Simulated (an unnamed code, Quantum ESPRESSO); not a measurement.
# 1T-ZnF2, 1 layer: response to a perpendicular field, part 3 of 6

Wanted: polarisability and gap of 1T-ZnF2, 1 layer against a perpendicular field.

Quantum ESPRESSO 7.5; plane-wave DFT, RPBE, GBRV ultrasoft pseudopotentials made under PBE; geometry and cross-check by the unnamed code with PAW datasets.

So far. Step 3 (Ground state: no field): The run needed 10 iterations to bring the estimated error under 1e-09 Ry; the largest force on any atom, held or free, is 0.26 eV/Å. Step 4 (Electrostatic potential): The vacuum is flat to 0.1 meV/Å, so its level is well defined. Inside the slab the curve depends on the local part of the pseudopotentials; only the vacuum level has a meaning of its own.

## (5) Bands along a path: no field

A bands run reads the converged density and follows the path given under K_POINTS.

File f0.bands.in:

```
&control
  prefix = 'f0.bands'
  outdir = './out'
  pseudo_dir = './pseudo'
  calculation = 'bands'
  tefield = .true.
  dipfield = .true.
/
&system
  ibrav = 0
  nat = 3
  ntyp = 2
  ecutwfc = 40
  ecutrho = 200
  input_dft = 'rpbe'
  occupations = 'smearing'
  smearing = 'fd'
  degauss = 0.004
  edir = 3
  emaxpos = 0.97
  eopreg = 0.04
  eamp = 0.0
  nbnd = 23
/
&electrons
  conv_thr = 1e-07
  mixing_beta = 0.4
  electron_maxstep = 120
  mixing_mode = 'local-TF'
/
ATOMIC_SPECIES
  F   18.9984  f_pbe_v1.4.uspp.F.UPF
  Zn  65.3800  zn_pbe_v1.uspp.F.UPF
CELL_PARAMETERS angstrom
  3.17604392247572 0.00000000000000 0.00000000000000
  -1.58802196123786 2.75053472039915 0.00000000000000
  0.00000000000000 0.00000000000000 19.07486515440000
ATOMIC_POSITIONS crystal
  F   0.666666666667 0.333333333333 0.448697117197
  Zn  0.000000000000 0.000000000000 0.500000271217
  F   0.333333333333 0.666666666667 0.551302611587
K_POINTS crystal_b
4
  0.0000000000 0.0000000000 0.0000000000 14
  0.5000000000 0.0000000000 0.0000000000 14
  0.3333333333 0.3333333333 0.0000000000 14
  0.0000000000 0.0000000000 0.0000000000 1
```

Command:

```bash
$ cp -r out/f0.save out/f0.bands.save
$ cp out/f0.xml out/f0.bands.xml
$ OMP_NUM_THREADS=1 mpirun -n 2 pw.x -nk 2 -in f0.bands.in > f0.bands.out
```

Output:

```text
[banner, memory and clock lines left out]
Program PWSCF v.7.5 starts

          URL

     Presently no symmetry can be used with electric field

     IMPORTANT: XC functional enforced from input :
     Exchange-correlation= RPBE
                           (   1   4  44   4   0   0   0)
     Any further DFT definition will be discarded
     Please, verify this is what you really want

     Atomic positions and unit cell read from directory:
     ./out/f0.bands.save/

     G-vector sticks info

     bravais-lattice index     =            0
     lattice parameter (alat)  =       6.0019  a.u.
     unit-cell volume          =    1124.5058 (a.u.)^3
     number of atoms/cell      =            3
     number of atomic types    =            2
     number of electrons       =        34.00
     number of Kohn-Sham states=           23
     kinetic-energy cutoff     =      40.0000  Ry
     charge density cutoff     =     200.0000  Ry
     Exchange-correlation= RPBE
                           (   1   4  44   4   0   0   0)

     celldm(1)=   6.001853  celldm(2)=   0.000000  celldm(3)=   0.000000
     celldm(4)=   0.000000  celldm(5)=   0.000000  celldm(6)=   0.000000

     crystal axes: (cart. coord. in units of alat)
               a(1) = (   1.000000   0.000000   0.000000 )
               a(2) = (  -0.500000   0.866025   0.000000 )
               a(3) = (   0.000000   0.000000   6.005857 )

     reciprocal axes: (cart. coord. in units 2 pi/alat)
               b(1) = (  1.000000  0.577350 -0.000000 )
               b(2) = (  0.000000  1.154701  0.000000 )
               b(3) = (  0.000000 -0.000000  0.166504 )

     PseudoPot. # 1 for F  read from file:
     ./pseudo/f_pbe_v1.4.uspp.F.UPF
     Pseudo is Ultrasoft, Zval =  7.0
     Generated by new atomic code, or converted to UPF format
     Using radial grid of  799 points,  4 beta functions with:
                l(1) =   0
                l(2) =   0
                l(3) =   1
                l(4) =   1
     Q(r) pseudized with  8 coefficients,  rinner =    0.950   0.950   0.950

     PseudoPot. # 2 for Zn read from file:
     ./pseudo/zn_pbe_v1.uspp.F.UPF
     Pseudo is Ultrasoft, Zval = 20.0
     Generated by new atomic code, or converted to UPF format
     Using radial grid of  943 points,  6 beta functions with:
                l(1) =   0
                l(2) =   0
                l(3) =   1
                l(4) =   1
                l(5) =   2
                l(6) =   2
     Q(r) pseudized with  8 coefficients,  rinner =    1.100   1.100   1.100
                                                       1.100   1.100

     atomic species   valence    mass     pseudopotential
     F                 7.00    18.99840     F ( 1.00)
     Zn               20.00    65.38000     Zn( 1.00)

     No symmetry found

   Cartesian axes

     site n.     atom                  positions (alat units)
         1        F      tau(   1) = (   0.5000000   0.2886751   2.6948107  )
         2        Zn     tau(   2) = (   0.0000000   0.0000000   3.0029301  )
         3        F      tau(   3) = (  -0.0000000   0.5773503   3.3110446  )

     number of k points=    43  Fermi-Dirac smearing, width (Ry)=  0.0040
                       cart. coord. in units 2pi/alat
        k(    1) = (   0.0000000   0.0000000   0.0000000), wk =   0.0465116
        k(    2) = (   0.0357143   0.0206197   0.0000000), wk =   0.0465116
        k(    3) = (   0.0714286   0.0412393   0.0000000), wk =   0.0465116
        k(    4) = (   0.1071429   0.0618590   0.0000000), wk =   0.0465116
        k(    5) = (   0.1428571   0.0824786   0.0000000), wk =   0.0465116
        k(    6) = (   0.1785714   0.1030983   0.0000000), wk =   0.0465116
        k(    7) = (   0.2142857   0.1237179   0.0000000), wk =   0.0465116
        k(    8) = (   0.2500000   0.1443376   0.0000000), wk =   0.0465116
        k(    9) = (   0.2857143   0.1649572   0.0000000), wk =   0.0465116
        k(   10) = (   0.3214286   0.1855769   0.0000000), wk =   0.0465116
        k(   11) = (   0.3571429   0.2061965   0.0000000), wk =   0.0465116
        k(   12) = (   0.3928571   0.2268162   0.0000000), wk =   0.0465116
        k(   13) = (   0.4285714   0.2474358   0.0000000), wk =   0.0465116
        k(   14) = (   0.4642857   0.2680555   0.0000000), wk =   0.0465116
        k(   15) = (   0.5000000   0.2886751   0.0000000), wk =   0.0465116
        k(   16) = (   0.4880952   0.3092948   0.0000000), wk =   0.0465116
        k(   17) = (   0.4761905   0.3299144   0.0000000), wk =   0.0465116
        k(   18) = (   0.4642857   0.3505341   0.0000000), wk =   0.0465116
        k(   19) = (   0.4523810   0.3711537   0.0000000), wk =   0.0465116
        k(   20) = (   0.4404762   0.3917734   0.0000000), wk =   0.0465116
        k(   21) = (   0.4285714   0.4123930   0.0000000), wk =   0.0465116
        k(   22) = (   0.4166667   0.4330127   0.0000000), wk =   0.0465116
        k(   23) = (   0.4047619   0.4536324   0.0000000), wk =   0.0465116
        k(   24) = (   0.3928571   0.4742520   0.0000000), wk =   0.0465116
        k(   25) = (   0.3809524   0.4948717   0.0000000), wk =   0.0465116
        k(   26) = (   0.3690476   0.5154913   0.0000000), wk =   0.0465116
        k(   27) = (   0.3571429   0.5361110   0.0000000), wk =   0.0465116
        k(   28) = (   0.3452381   0.5567306   0.0000000), wk =   0.0465116
        k(   29) = (   0.3333333   0.5773503   0.0000000), wk =   0.0465116
        k(   30) = (   0.3095238   0.5361110   0.0000000), wk =   0.0465116
        k(   31) = (   0.2857143   0.4948717   0.0000000), wk =   0.0465116
        k(   32) = (   0.2619048   0.4536324   0.0000000), wk =   0.0465116
        k(   33) = (   0.2380952   0.4123930   0.0000000), wk =   0.0465116
        k(   34) = (   0.2142857   0.3711537   0.0000000), wk =   0.0465116
        k(   35) = (   0.1904762   0.3299144   0.0000000), wk =   0.0465116
        k(   36) = (   0.1666667   0.2886751   0.0000000), wk =   0.0465116
        k(   37) = (   0.1428571   0.2474358   0.0000000), wk =   0.0465116
        k(   38) = (   0.1190476   0.2061965   0.0000000), wk =   0.0465116
        k(   39) = (   0.0952381   0.1649572   0.0000000), wk =   0.0465116
        k(   40) = (   0.0714286   0.1237179   0.0000000), wk =   0.0465116
        k(   41) = (   0.0476190   0.0824786   0.0000000), wk =   0.0465116
        k(   42) = (   0.0238095   0.0412393   0.0000000), wk =   0.0465116
        k(   43) = (   0.0000000   0.0000000   0.0000000), wk =   0.0465116

     Dense  grid:    53821 G-vectors     FFT dimensions: (  27,  27, 180)

     Smooth grid:    38329 G-vectors     FFT dimensions: (  25,  25, 150)

     The potential is recalculated from file :
[...]
k = 0.4881 0.3093 0.0000 (  4802 PWs)   bands (ev):

  -127.9602 -82.2049 -82.1638 -82.1619 -26.7099 -26.5677 -10.7569 -10.0337
    -9.4379  -9.3601  -8.8779  -8.8168  -8.6048  -8.3928  -7.6692  -6.4930
    -6.2010   2.3927   4.3348   5.8762   6.5942   7.1245   7.2543

          k = 0.4762 0.3299 0.0000 (  4804 PWs)   bands (ev):

  -127.9602 -82.2049 -82.1638 -82.1619 -26.7082 -26.5678 -10.7431 -10.0409
    -9.4361  -9.3550  -8.8843  -8.8045  -8.7007  -8.3159  -7.6736  -6.4921
    -6.2154   2.4092   4.3778   5.8889   6.6171   7.1465   7.2783

          k = 0.4643 0.3505 0.0000 (  4814 PWs)   bands (ev):

  -127.9602 -82.2049 -82.1638 -82.1620 -26.7052 -26.5681 -10.7203 -10.0519
    -9.4332  -9.3474  -8.9031  -8.7951  -8.7840  -8.2445  -7.6815  -6.4907
    -6.2380   2.4360   4.4486   5.9099   6.6554   7.1833   7.3181

          k = 0.4524 0.3712 0.0000 (  4828 PWs)   bands (ev):

  -127.9602 -82.2049 -82.1638 -82.1620 -26.7012 -26.5687 -10.6886 -10.0655
    -9.4293  -9.3387  -8.9658  -8.8525  -8.7553  -8.1816  -7.6937  -6.4890
    -6.2671   2.4719   4.5456   5.9389   6.7086   7.2345   7.3739

          k = 0.4405 0.3918 0.0000 (  4824 PWs)   bands (ev):

  -127.9602 -82.2049 -82.1637 -82.1621 -26.6961 -26.5695 -10.6485 -10.0805
    -9.4245  -9.3300  -9.0702  -8.8725  -8.7186  -8.1281  -7.7114  -6.4870
    -6.3004   2.5154   4.6672   5.9754   6.7763   7.3002   7.4453

          k = 0.4286 0.4124 0.0000 (  4818 PWs)   bands (ev):

  -127.9602 -82.2049 -82.1637 -82.1622 -26.6900 -26.5708 -10.6004 -10.0957
    -9.4193  -9.3221  -9.1850  -8.8843  -8.6745  -8.0842  -7.7354  -6.4849
    -6.3353   2.5649   4.8110   6.0189   6.8575   7.3798   7.5323

          k = 0.4167 0.4330 0.0000 (  4834 PWs)   bands (ev):

  -127.9602 -82.2049 -82.1636 -82.1623 -26.6829 -26.5726 -10.5450 -10.1098
    -9.4152  -9.3158  -9.3005  -8.8944  -8.6238  -8.0499  -7.7668  -6.4829
    -6.3692   2.6181   4.9747   6.0685   6.9497   7.4728   7.6344

          k = 0.4048 0.4536 0.0000 (  4834 PWs)   bands (ev):

  -127.9602 -82.2049 -82.1636 -82.1624 -26.6750 -26.5752 -10.4831 -10.1221
    -9.4377  -9.3881  -9.3113  -8.9040  -8.5675  -8.0250  -7.8057  -6.4810
    -6.3999   2.6729   5.1554   6.1232   7.0469   7.5769   7.7513

          k = 0.3929 0.4743 0.0000 (  4838 PWs)   bands (ev):

  -127.9602 -82.2049 -82.1635 -82.1625 -26.6663 -26.5786 -10.4159 -10.1319
    -9.5401  -9.3921  -9.3090  -8.9134  -8.5069  -8.0091  -7.8517  -6.4795
    -6.4258   2.7268   5.3503   6.1815   7.1309   7.6808   7.8820

          k = 0.3810 0.4949 0.0000 (  4850 PWs)   bands (ev):

  -127.9602 -82.2049 -82.1634 -82.1626 -26.6569 -26.5831 -10.3450 -10.1386
    -9.6475  -9.3857  -9.3090  -8.9221  -8.4437  -8.0017  -7.9031  -6.4782
    -6.4459   2.7773   5.5564   6.2413   7.1486   7.7117   7.8773

          k = 0.3690 0.5155 0.0000 (  4846 PWs)   bands (ev):

  -127.9602 -82.2048 -82.1633 -82.1627 -26.6469 -26.5888 -10.2728 -10.1419
    -9.7483  -9.3777  -9.3118  -8.9299  -8.3799  -8.0022  -7.9566  -6.4773
    -6.4602   2.8218   5.7705   6.2991   7.0408   7.7582   8.0007

          k = 0.3571 0.5361 0.0000 (  4858 PWs)   bands (ev):

  -127.9602 -82.2048 -82.1632 -82.1628 -26.6365 -26.5958 -10.2039 -10.1416
    -9.8382  -9.3682  -9.3178  -8.9363  -8.3197  -8.0097  -8.0066  -6.4766
    -6.4692   2.8574   5.9893   6.3499   6.8521   7.8924   8.1406

          k = 0.3452 0.5567 0.0000 (  4862 PWs)   bands (ev):

  -127.9602 -82.2048 -82.1631 -82.1630 -26.6257 -26.6044 -10.1485 -10.1377
    -9.9081  -9.3568  -9.3277  -8.9406  -8.2723  -8.0415  -8.0233  -6.4761
    -6.4739   2.8811   6.2093   6.3856   6.6403   8.0735   8.2645

          k = 0.3333 0.5774 0.0000 (  4872 PWs)   bands (ev):

  -127.9602 -82.2048 -82.1631 -82.1631 -26.6147 -26.6146 -10.1304 -10.1304
    -9.9364  -9.3420  -9.3420  -8.9422  -8.2541  -8.0422  -8.0421  -6.4756
    -6.4756   2.8898   6.3914   6.4299   6.4299   8.2793   8.2794

          k = 0.3095 0.5361 0.0000 (  4846 PWs)   bands (ev):

  -127.9602 -82.2048 -82.1632 -82.1629 -26.6406 -26.5923 -10.2052 -10.1074
    -9.8805  -9.3861  -9.2978  -8.9335  -8.2898  -8.0897  -7.9462  -6.4748
    -6.4739   2.8482   6.0513   6.2644   6.8488   7.7636   7.9352

          k = 0.2857 0.4949 0.0000 (  4862 PWs)   bands (ev):

  -127.9602 -82.2049 -82.1633 -82.1627 -26.6741 -26.5703 -10.2846 -10.0791
    -9.8332  -9.4477  -9.2388  -8.8983  -8.3177  -8.1387  -7.8139  -6.4765
    -6.4703   2.7070   5.7557   5.8983   7.0590   7.2327   7.5527

          k = 0.2619 0.4536 0.0000 (  4852 PWs)   bands (ev):

  -127.9602 -82.2049 -82.1634 -82.1625 -26.7152 -26.5494 -10.3260 -10.0585
    -9.8337  -9.5094  -9.1986  -8.8253  -8.3004  -8.1686  -7.6805  -6.4874
    -6.4629   2.4546   5.3844   5.5256   6.4141   6.9893   7.0010

          k = 0.2381 0.4124 0.0000 (  4830 PWs)   bands (ev):

  -127.9602 -82.2049 -82.1633 -82.1623 -26.7632 -26.5301 -10.3266 -10.0644
    -9.8681  -9.5425  -9.1997  -8.7353  -8.2390  -8.1532  -7.5533  -6.5117
    -6.4504   2.1029   4.8295   5.2445   5.8872   6.3960   6.5292

          k = 0.2143 0.3712 0.0000 (  4830 PWs)   bands (ev):

  -127.9602 -82.2049 -82.1632 -82.1621 -26.8170 -26.5131 -10.2934 -10.1059
    -9.9199  -9.5281  -9.2318  -8.6660  -8.1444  -8.0766  -7.4342  -6.5497
    -6.4313   1.6797   4.2863   4.8149   5.4270   5.8118   6.3640

          k = 0.1905 0.3299 0.0000 (  4796 PWs)   bands (ev):

  -127.9602 -82.2050 -82.1630 -82.1619 -26.8747 -26.4985 -10.2433 -10.1697
    -9.9759  -9.4739  -9.2738  -8.6208  -8.0300  -7.9565  -7.3233  -6.5973
    -6.4048   1.2150   3.7770   4.3339   4.9678   5.2672   6.4027

          k = 0.1667 0.2887 0.0000 (  4782 PWs)   bands (ev):

  -127.9602 -82.2050 -82.1627 -82.1617 -26.9339 -26.4865 -10.2366 -10.2079
   -10.0214  -9.3973  -9.2981  -8.5812  -7.9115  -7.8261  -7.2234  -6.6431
    -6.3709   0.7339   3.3114   3.8768   4.5379   4.7729   6.2686

          k = 0.1429 0.2474 0.0000 (  4782 PWs)   bands (ev):

  -127.9602 -82.2050 -82.1624 -82.1616 -26.9923 -26.4769 -10.2951 -10.2173
   -10.0497  -9.3112  -9.2789  -8.5314  -7.8044  -7.7092  -7.1484  -6.6622
    -6.3310   0.2566   2.8943   3.4680   4.1555   4.3337   5.8274

          k = 0.1190 0.2062 0.0000 (  4776 PWs)   bands (ev):

  -127.9603 -82.2051 -82.1621 -82.1615 -27.0472 -26.4697 -10.3406 -10.2586
   -10.0829  -9.2242  -9.2133  -8.4586  -7.7199  -7.6179  -7.1253  -6.6200
    -6.2882  -0.1986   2.5289   3.1161   3.8272   3.9526   5.4379

          k = 0.0952 0.1650 0.0000 (  4778 PWs)   bands (ev):

  -127.9603 -82.2051 -82.1618 -82.1614 -27.0961 -26.4644 -10.3727 -10.3064
   -10.1307  -9.1425  -9.1286  -8.3526  -7.6617  -7.5578  -7.1546  -6.5163
    -6.2471  -0.6137   2.2181   2.8251   3.5557   3.6330   5.1084

          k = 0.0714 0.1237 0.0000 (  4754 PWs)   bands (ev):

  -127.9603 -82.2051 -82.1616 -82.1613 -27.1368 -26.4607 -10.3931 -10.3496
   -10.1821  -9.0716  -9.0550  -8.2133  -7.6263  -7.5310  -7.2058  -6.3892
    -6.2121  -0.9690   1.9662   2.5973   3.3430   3.3784   4.8456

          k = 0.0476 0.0825 0.0000 (  4736 PWs)   bands (ev):

  -127.9603 -82.2052 -82.1614 -82.1612 -27.1672 -26.4584 -10.4046 -10.3831
   -10.2256  -9.0164  -9.0050  -8.0582  -7.6077  -7.5375  -7.2550  -6.2739
    -6.1865  -1.2442   1.7788   2.4339   3.1902   3.1928   4.6545

          k = 0.0238 0.0412 0.0000 (  4742 PWs)   bands (ev):

  -127.9603 -82.2052 -82.1612 -82.1612 -27.1861 -26.4571 -10.4100 -10.4043
   -10.2541  -8.9812  -8.9776  -7.9204  -7.5995  -7.5710  -7.2890  -6.1947
    -6.1715  -1.4193   1.6626   2.3355   3.0798   3.0982   4.5385

          k = 0.0000 0.0000 0.0000 (  4765 PWs)   bands (ev):

  -127.9603 -82.2052 -82.1612 -82.1612 -27.1925 -26.4567 -10.4116 -10.4116
   -10.2639  -8.9691  -8.9691  -7.8564  -7.5974  -7.5974  -7.3010  -6.1667
    -6.1667  -1.4795   1.6232   2.3027   3.0419   3.0675   4.4997

     XML data file, pseudopotentials, collected wavefunctions

Note: The following floating-point exceptions are signalling: IEEE_UNDERFLOW_FLAG
Note: The following floating-point exceptions are signalling: IEEE_UNDERFLOW_FLAG
[key lines of the parts left out:]
Dipole field          0.0000 Ry au,
```

Band numbers count within the set of bands kept for display. Electronic bands along the path, in eV, zero at the highest filled level of the SCF mesh; v1 is the highest filled band, c1 the lowest empty one:

```
  point     v4     v3     v2     v1    c1
      Γ  -1.43  -1.13   0.00   0.00  4.69
halfway  -1.61  -1.01  -0.55  -0.07  6.44
      M  -2.28  -1.50  -0.33  -0.03  8.55
halfway  -1.88  -1.60  -0.32  -0.20  8.78
      K  -1.88  -1.88  -0.31  -0.31  9.06
halfway  -1.66  -1.06  -0.48  -0.20  6.90
      Γ  -1.43  -1.13   0.00   0.00  4.69
```

Along this path the valence top lies at Γ and the conduction bottom at Γ. The valence levels at Γ and M lie only 0.03 eV apart, so strain, functional or spin-orbit coupling can change their order.

## (6) Ground state: field 0.1 V/Å

eamp is the field in Hartree atomic units (1 a.u. = 51.42 V/Å). With dipfield on, it is the field in the vacuum beside an isolated sheet. The run starts from the density of the one before.

File f1.in:

```
&control
  prefix = 'f1'
  outdir = './out'
  pseudo_dir = './pseudo'
  calculation = 'scf'
  tprnfor = .true.
  tefield = .true.
  dipfield = .true.
/
&system
  ibrav = 0
  nat = 3
  ntyp = 2
  ecutwfc = 40
  ecutrho = 200
  input_dft = 'rpbe'
  occupations = 'smearing'
  smearing = 'fd'
  degauss = 0.004
  edir = 3
  emaxpos = 0.97
  eopreg = 0.04
  eamp = 0.00194469
/
&electrons
  conv_thr = 1e-09
  mixing_beta = 0.4
  electron_maxstep = 120
  mixing_mode = 'plain'
  startingpot = 'file'
/
ATOMIC_SPECIES
  F   18.9984  f_pbe_v1.4.uspp.F.UPF
  Zn  65.3800  zn_pbe_v1.uspp.F.UPF
CELL_PARAMETERS angstrom
  3.17604392247572 0.00000000000000 0.00000000000000
  -1.58802196123786 2.75053472039915 0.00000000000000
  0.00000000000000 0.00000000000000 19.07486515440000
ATOMIC_POSITIONS crystal
  F   0.666666666667 0.333333333333 0.448697117197
  Zn  0.000000000000 0.000000000000 0.500000271217
  F   0.333333333333 0.666666666667 0.551302611587
K_POINTS automatic
  12 12 1 0 0 0
```

Command:

```bash
$ cp -r out/f0.save out/f1.save
$ OMP_NUM_THREADS=1 mpirun -n 2 pw.x -nk 2 -in f1.in > f1.out
```

Output:

```text
[banner, memory and clock lines left out]
Program PWSCF v.7.5 starts
[...]
number of electrons       =        34.00
     number of Kohn-Sham states=           21
     kinetic-energy cutoff     =      40.0000  Ry
     charge density cutoff     =     200.0000  Ry
[...]
number of k points=    74  Fermi-Dirac smearing, width (Ry)=  0.0040
[...]
Dense  grid:    53821 G-vectors     FFT dimensions: (  27,  27, 180)
[...]
The initial density is read from file :
[...]
negative rho (up, down):  6.126E-04 0.000E+00
[...]
Starting wfcs are   21 randomized atomic wfcs
[...]
negative rho (up, down):  6.125E-04 0.000E+00
[...]
estimated scf accuracy    <       0.00018440 Ry
[...]
negative rho (up, down):  6.125E-04 0.000E+00
[...]
estimated scf accuracy    <       0.00003277 Ry
[...]
negative rho (up, down):  6.125E-04 0.000E+00
[...]
estimated scf accuracy    <       0.00000050 Ry
[...]
negative rho (up, down):  6.125E-04 0.000E+00
[...]
estimated scf accuracy    <       0.00000005 Ry
[...]
negative rho (up, down):  6.125E-04 0.000E+00
[...]
estimated scf accuracy    <       0.00000002 Ry
[...]
negative rho (up, down):  6.125E-04 0.000E+00
[...]
Computed dipole along edir(3) :
        Dipole                0.0209 Ry au,          0.0532 Debye
        Dipole field          0.0002 Ry au,
        E field amplitude [Ha a.u.]:  1.9447E-03
        Potential amp.        0.1184 Ry
        Total length         34.6044 bohr
[...]
the Fermi energy is    -3.0521 ev
!    total energy              =    -559.15183872 Ry
     estimated scf accuracy    <          8.1E-11 Ry
     smearing contrib. (-TS)   =      -0.00000000 Ry
     internal energy E=F+TS    =    -559.15183872 Ry
[...]
one-electron contribution =   -2518.96003264 Ry
     hartree contribution      =    1261.00957564 Ry
     xc contribution           =     -61.29676424 Ry
     ewald contribution        =     760.09545907 Ry
     electric field correction =      -0.00007655 Ry
     convergence has been achieved in   6 iterations
[...]
Total force =     0.014850     Total SCF correction =     0.000028
[...]
```

Read from the output:

```
free energy                          : -7607.6483 eV
Fermi energy                         : -3.052 eV
dipole along the normal              : 0.01108 e·Å
valence top, on the run's zero       : -6.150 eV
conduction bottom, on the run's zero : -1.464 eV
gap by band count                    : 4.686 eV
```

The dipole goes from 0.0000 to 0.0111 e Å, 0.1108 e Å per V/Å.

## (7) Electrostatic potential

File f1.pot.in:

```
&inputpp
  prefix = 'f1'
  outdir = './out'
  filplot = 'f1.pot.dat'
  plot_num = 11
/
```

Command:

```bash
$ OMP_NUM_THREADS=1 mpirun -n 2 pp.x -in f1.pot.in > f1.pot.out
```

Read from the output:

```
slope of the potential above                                          : 0.1000 eV/Å
upper vacuum line continued to the top atoms, over the valence top    : 8.943 eV
slope of the potential below                                          : 0.10000 eV/Å
lower vacuum line continued to the bottom atoms, over the valence top : 8.977 eV
```

The slope in the vacuum is 0.100 eV/Å for an applied 0.10 V/Å, as it should be.

(Part 3 of 6 ends here.)

[Logs are printed without paths, hosts, clocks, repeated set-up lines and the standing remarks that a program may print on its own settings, such as how far it seeks lower states.]

[Hosts, paths, dates, database ids (printed as entryN), source tags and the programs' standing remarks are cut or masked in the printed files.]

[Maps of the electrostatic potential energy from the unnamed code leave out the sawtooth potential of an applied field or a dipole correction, so their vacuum need not be flat; planar profiles and work functions include it.]
